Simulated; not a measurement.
# linear Re chain under tension and compression, part 3 of 3

Does stretching change the magnetism or the channel count of the linear Re chain?

DFT PBE, plane waves, PAW; relaxation of a chain's period (the session's first sound run).

So far, conductance of the lead as this run defines it (G₀): step 3 (the chain at a fixed length, period over the relaxed period …) 6.00; step 7 (period over the relaxed period 1.04, k-mesh 1×1×33) 3.82; step 8 (period over the relaxed period 1.08, k-mesh 1×1×31) 3.50; step 9 (period over the relaxed period 1.13, k-mesh 1×1×30) 3.50; step 10 (period over the relaxed period 1.2, k-mesh 1×1×28) 3.48. Also absolute moment (μB): step 2 (relaxing the period) 2.61; step 7 2.87; step 8 3.05; step 9 3.16; step 10 3.55.

### 11. The chain at a fixed length, period over the relaxed period 1.3, k-mesh 1×1×26

Level of this step: DFT PBE, plane waves, PAW; channels and complex bands of a perfect chain.

The period is set to 1.3 times the relaxed one: longer bonds narrow the bands.

The cell differs from the one that the last finished run ended in (c 2.873 → 3.112 Å).

File input.yaml:

```yaml
crystal:
  lattice:
    - [7.5, 0.0, 0.0]
    - [0.0, 7.5, 0.0]
    - [0.0, 0.0, 3.1119817732]
  atoms:
    - { symbol: Re, position: [0.5, 0.5, 0.0], spin: 1.58 }
magnetization:
  spin_polarized: true
kpoints:
  mp_grid: { grid: [1, 1, 26] }
scf:
  occupations: { method: fermi_dirac, width: 0.05 }
hamiltonian:
  xc: pbe
output:
  transmission:
    e_range: [-2, 2]
    de: 0.035
    kmesh: [1, 1]
    reduced_basis: true
    leads: [[0, 0]]
  stress: true
```

Started as:

```sh
$ dft run input.yaml --threads 4 --pin off --max-ram 8192MiB --backend cpu --events-out ev --progress --plain --runs-dir out
```

Numbers of over 12 decimals in the logs are rounded to 6 here.

The log of the run:

```text
[...]
Crystal: 1 atoms, lattice volume = 175.049 Å³
Basis set: ecut = 420 eV, 3435 PW (Γ)
Bands: 13, of which v1, the nominal top of the filled ones, is band 8 counted from 1 (7 counted from 0)
Symmetry: 16 space group operations
[...]
k-points: 14 of 26
[...]
Starting moments: Σ|m| = 1.58 μB on 1 of 1 site
[...]
--- Transmission ---
  basis      : 497 plane waves across, 4 finite elements along
  points     : 1, standing for a mesh of 1 x 1
[...]
crystal 0  : Re1, at the sites [0, 0], period 3.1120 Å: whole cells are its period
[...]
filled         : 2.9 meV over the level at which it is neutral
    channels       : 1.000000e0 up, 3.000000e0 down
[...]
[key lines of the parts left out:]
SCF converged after 10 iterations
Magnetization: 4.5828 μB (9.7914 up, 5.2086 down)
Free energy (F): -10861.233318 eV
Fermi energy:    -1.449986 eV
P = ⅓ Tr σ = -1.3489 GPa (-13.489 kbar)
```

The job ended after 17 s (4 threads of Arm Neoverse V2, shared host; peak memory 0.43 GiB; 57 s of CPU time).

Table of open channels of the lead by energy, zero at the Fermi level:

| energy (eV) | spin up | spin down |
| --- | --- | --- |
| -2.000 | 6 | 1 |
| -1.895 | 6 | 1 |
| -1.790 | 6 | 1 |
| -1.685 | 4 | 1 |
| -1.615 | 3 | 1 |
| -1.510 | 3 | 1 |
| -1.405 | 3 | 1 |
| -1.300 | 3 | 1 |
| -1.195 | 3 | 1 |
| -1.090 | 3 | 1 |
| -0.985 | 3 | 1 |
| -0.915 | 3 | 1 |
| -0.810 | 3 | 1 |
| -0.705 | 3 | 1 |
| -0.600 | 3 | 1 |
| -0.495 | 3 | 1 |
| -0.390 | 1 | 1 |
| -0.285 | 1 | 1 |
| -0.215 | 1 | 3 |
| -0.110 | 1 | 3 |
| -0.005 | 1 | 3 |
| 0.100 | 1 | 3 |
| 0.205 | 1 | 4 |
| 0.310 | 1 | 4 |
| 0.415 | 1 | 4 |
| 0.485 | 1 | 4 |
| 0.590 | 1 | 4 |
| 0.695 | 1 | 4 |
| 0.800 | 1 | 4 |
| 0.905 | 1 | 6 |
| 1.010 | 1 | 6 |
| 1.115 | 1 | 6 |
| 1.185 | 1 | 6 |
| 1.290 | 1 | 5 |
| 1.395 | 1 | 5 |
| 1.500 | 1 | 3 |
| 1.605 | 1 | 3 |
| 1.710 | 2 | 3 |
| 1.815 | 2 | 3 |
| 1.885 | 2 | 3 |

At the computed energy nearest the Fermi level there are 1 spin-up and 3 spin-down channels, and the thermal average gives 2.00 G₀. The change of length costs 1.312 eV a cell and leaves an absolute moment of 4.58 μB a cell.

For the conductance of the lead as this run defines it, step 3 gave 6.00 G₀; this run, with period over the relaxed period 1.3 and k-mesh 1×1×26, gives 2.00 G₀ (-67 %).

### 12. Comparing the runs

Times are for 4 threads of Arm Neoverse V2, shared host. The runs compared:

| no. | period over the relaxed period | conductance of the lead as this run defines it (G₀) | absolute moment (μB) | energy at zero smearing less the lowest (eV) | time | memory (GiB) |
| --- | --- | --- | --- | --- | --- | --- |
| 1 | 0.88 | 6.000 | 0 | 0.2868 | 24 s | 0.45 |
| 2 | 0.92 | 6.000 | 0 | 0 | 18 s | 0.43 |
| 3 | 0.96 | 6.000 | 0 | 0.006040 | 18 s | 0.44 |
| 4 | 1 | 6.000 | 0 | 0.1944 | 21 s | 0.46 |
| 5 | 1.04 | 3.823 | 2.869 | 0.2723 | 30 s | 0.53 |
| 6 | 1.08 | 3.500 | 3.053 | 0.4034 | 28 s | 0.53 |
| 7 | 1.13 | 3.500 | 3.155 | 0.6630 | 27 s | 0.51 |
| 8 | 1.2 | 3.476 | 3.553 | 1.082 | 16 s | 0.42 |
| 9 | 1.3 | 2.001 | 4.583 | 1.506 | 17 s | 0.43 |

### 13. A varied input

This step: DFT PBE, plane waves, PAW; channels and complex bands of a perfect chain; changed: output.transmission.e_range = [-80, 80], output.transmission.de = 5, scf.max_iter = 50.

The input of the run at the relaxed period is made doubtful on purpose.

File input.yaml:

```yaml
crystal:
  lattice:
    - [7.5, 0.0, 0.0]
    - [0.0, 7.5, 0.0]
    - [0.0, 0.0, 2.3938321332]
  atoms:
    - { symbol: Re, position: [0.5, 0.5, 0.0], spin: 1.58 }
magnetization:
  spin_polarized: true
kpoints:
  mp_grid: { grid: [1, 1, 34] }
scf:
  occupations: { method: fermi_dirac, width: 0.05 }
  max_iter: 50
hamiltonian:
  xc: pbe
output:
  transmission:
    e_range: [-80, 80]
    de: 5
    kmesh: [1, 1]
    reduced_basis: true
    leads: [[0, 0]]
  stress: true
```

The log of the run:

```text
Error: inconsistent input (output.transmission.e_range, basis.ecutwfc): energies over 52 eV from the Fermi level are not served at this cutoff: ask for nearer ones, or raise it
```

The job ended after 0.04 s (4 threads; peak memory 0.07 GiB).

The input was rejected at the start.

The program's message: “Error: inconsistent input (output.transmission.e_range, basis.ecutwfc): energies over 52 eV from the Fermi level are not served at this cutoff: ask for nearer ones, or raise it”

The change that led to it: output.transmission.e_range = [-80, 80] and output.transmission.de = 5.

### 14. What came out

```json
{
 "relaxed cell length": "2.394 Å",
 "conductance at period × 0.88": "6.00 G₀",
 "conductance at period × 1.0": "6.00 G₀",
 "conductance at period × 1.13": "3.50 G₀",
 "conductance at period × 1.3": "2.00 G₀",
 "absolute moment at period × 0.88": "0 μB",
 "absolute moment at period × 1.0": "0 μB",
 "absolute moment at period × 1.3": "4.58 μB"
}
```

What this shows: In these runs no moment survives at the shortest period, and one is present from a factor of 1.04 on: longer bonds narrow the bands, which favours exchange splitting. The conductance goes from 6.00 G₀ at the shortest period to 2.00 G₀ at the longest, while the magnetic state changes too. The relaxation ended on 2.61 μB and the later run at its final period on 0.00 μB; the two differ in mesh and start, so the moment is sensitive to these here. At 0.92 times the period the energy lies 194 meV a cell under that at the relaxed period, so the relaxed period is not the lowest point of this series. Transport is coherent and elastic here: the atoms are frozen, so scattering by vibrations plays no part. Spin-orbit coupling is left out, which matters for the bands of heavy atoms. No search over magnetic orders was made; another may lie lower. For the perfect chain only parallel moments were started; its antiparallel and spiral orders were not tested. Conductances of a perfect chain off the multiples of half a G0 come from band edges within the thermal window; the square box also splits pairs of bands that an isolated chain keeps degenerate, which moves such edges. The lead's cell of one atom keeps the chain straight and evenly spaced; a zigzag or dimerised form may lie lower.

[Logs are printed without paths, hosts, clocks, repeated set-up lines and the standing remarks that a program may print on its own settings, such as how far it seeks lower states.]

[Hosts, paths, dates, database ids (printed as entryN), source tags and the programs' standing remarks are cut or masked in the printed files.]
